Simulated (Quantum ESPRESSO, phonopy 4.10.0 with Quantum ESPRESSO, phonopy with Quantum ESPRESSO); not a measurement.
# MoS2, 3 layers: zone-centre modes from displaced atoms

Is this structure of MoS2, 3 layers stable at the zone centre?

Method: DFT PBEsol+D3(BJ), plane waves, GBRV ultrasoft pseudopotentials (first level), in Quantum ESPRESSO 7.5.

## Step 1: Set-up

The cell holds 9 atoms: 3 Mo and 6 S. Cell: a = 3.160 Å, b = 3.160 Å, c = 30.440 Å, α = 90.0°, β = 90.0°, γ = 120.0°. Vacuum lies along c.

## Step 2: Relaxing the cell, Quantum ESPRESSO PBEsol+D3(BJ)

A level has its own equilibrium cell, which is sought here; levels that aren't relaxed below take the first one's cell. Plane waves with GBRV ultrasoft potentials: the basis doesn't move with the atoms and converges with the cutoff.

Contents of relax.py:

```python
import os
import numpy as np
from ase.io import read, write
from ase.calculators.espresso import Espresso, EspressoProfile
from ase.constraints import FixSymmetry
from ase.optimize import BFGS
from ase.filters import FrechetCellFilter

def calculator(label):
    return Espresso(profile=EspressoProfile(command='mpirun -n 8 pw.x -nk 8', pseudo_dir=os.path.abspath('pseudo')), directory=label,
                    pseudopotentials={'Mo': 'Mo.upf', 'S': 'S.upf'}, kpts=(9, 9, 1),
                    input_data=dict(ecutwfc=54.0, ecutrho=324.0, occupations='smearing', smearing='gaussian', degauss=0.002, conv_thr=1e-10,
                                    mixing_beta=0.7, electron_maxstep=200, tprnfor=True, tstress=True, vdw_corr='dft-d3', dftd3_version=4))

atoms = read('POSCAR')
atoms.set_constraint(FixSymmetry(atoms, symprec=1e-3))
atoms.calc = calculator('relax')
opt = BFGS(FrechetCellFilter(atoms, mask=[1, 1, 0, 0, 0, 1]), trajectory='relax.traj')
if not opt.run(fmax=0.002, steps=80):
    raise RuntimeError('relaxation not converged')
print('cell', atoms.cell.cellpar().round(4), 'volume per atom', round(atoms.get_volume() / len(atoms), 4))
```

Contents of POSCAR:

```
Mo S 
 1.0000000000000000
     1.5800000000000001   -2.7366402759588260    0.0000000000000000
     1.5800000000000001    2.7366402759588260    0.0000000000000000
     0.0000000000000000    0.0000000000000000   30.4400000000000013
 Mo  S  
   3   6
Direct
  0.3333333333333332  0.6666666666666665  0.2979632063074902
  0.6666666666666665  0.3333333333333333  0.5000000000000000
  0.3333333333333332  0.6666666666666665  0.7020367936925099
  0.6666666666666665  0.3333333333333333  0.3495400788436268
  0.6666666666666665  0.3333333333333333  0.2463863337713535
  0.3333333333333332  0.6666666666666665  0.5515768725361366
  0.3333333333333332  0.6666666666666665  0.4484231274638634
  0.6666666666666665  0.3333333333333333  0.7536136662286466
  0.6666666666666665  0.3333333333333333  0.6504599211563732
```

Run with:

```sh
> python relax.py
```

The runs that follow: displaced cells, Quantum ESPRESSO PBEsol+D3(BJ) (own cell); force constants by phonopy, Quantum ESPRESSO PBEsol+D3(BJ) (own cell); relaxing the cell, Quantum ESPRESSO PBEsol+D2; displaced cells, Quantum ESPRESSO PBEsol+D2 (own cell); from forces to phonons, Quantum ESPRESSO PBEsol+D2 (own cell); the two compared: Quantum ESPRESSO PBEsol+D3(BJ) GBRV ultrasoft 40 (own cell) and Quantum ESPRESSO PBEsol+D2 GBRV ultrasoft 40 (own cell); the ladder. Settings of the main run: X PBEsol+D3(BJ), P GBRV ultrasoft, cutoff 40 Ry, smearing width 0.002 Ry, 9×9×1 k-mesh, own relaxed cell on, 1×1×1 supercell, displacement 0.02 Å, n displaced cells 14.

What does the calculation give for the highest and lowest optical mode, Quantum ESPRESSO PBEsol+D3(BJ) GBRV ultrasoft 40 (own cell)?

With Quantum ESPRESSO PBEsol+D3(BJ) the optical modes of MoS2 at the zone centre run from 22 to 478 cm⁻¹, so it is stable at Γ. Each in its own relaxed cell, Quantum ESPRESSO PBEsol+D2 GBRV ultrasoft 40 misses Quantum ESPRESSO PBEsol+D3(BJ) GBRV ultrasoft 40 by 0.90 % of its highest frequency (root mean square). The rigid-layer modes lie at 22, 33, 37 and 61 cm⁻¹ with PBEsol+D3(BJ); 20, 31, 32 and 56 cm⁻¹ with PBEsol+D2. For D2 with PBEsol, pw.x's default scale, that of PBE, was used.

- highest and lowest optical mode, Quantum ESPRESSO PBEsol+D3(BJ) GBRV ultrasoft 40 (own cell): 478 and 22 cm⁻¹
- highest and lowest optical mode, Quantum ESPRESSO PBEsol+D2 GBRV ultrasoft 40 (own cell): 474 and 20 cm⁻¹
- highest optical zone-centre mode (no LO-TO term) (first level): 477.7 cm⁻¹

Where modes are paired by rank, a crossing of modes can hide larger changes than these shares show. No row of the table has an imaginary mode at the zone centre; other wavevectors were not solved. These are harmonic frequencies at zero temperature: anharmonic shifts and linewidths and thermal expansion are left out. The sheet is repeated along c with vacuum between and no cut of the Coulomb interaction. The slab follows the bulk's usual stacking. Volumes include the vacuum, so their changes are changes of area.

Wall times in the study that this comes from, which may hold more runs than are used here (Quantum ESPRESSO, MoS2, 9 atoms, k-mesh 9×9×1), all on 8 threads of Arm Neoverse V2, shared host:

| run | level | supercell | wall time |
| --- | --- | --- | --- |
| relax cell and atoms | PBEsol+D3(BJ) | – | 17 min |
| forces on displaced supercells | PBEsol+D3(BJ) | 1×1×1 | 13 min |
| relax cell and atoms | PBEsol+D2 | – | 16 min |
| forces on displaced supercells | PBEsol+D2 | 1×1×1 | 13 min |

[Host names and launcher messages were left out of these logs when they were recorded.]

[Logs are printed without paths, hosts, clocks, repeated set-up lines and the standing remarks that a program may print on its own settings, such as how far it seeks lower states.]

[Hosts, paths, dates, database ids (printed as entryN), source tags and the programs' standing remarks are cut or masked in the printed files.]
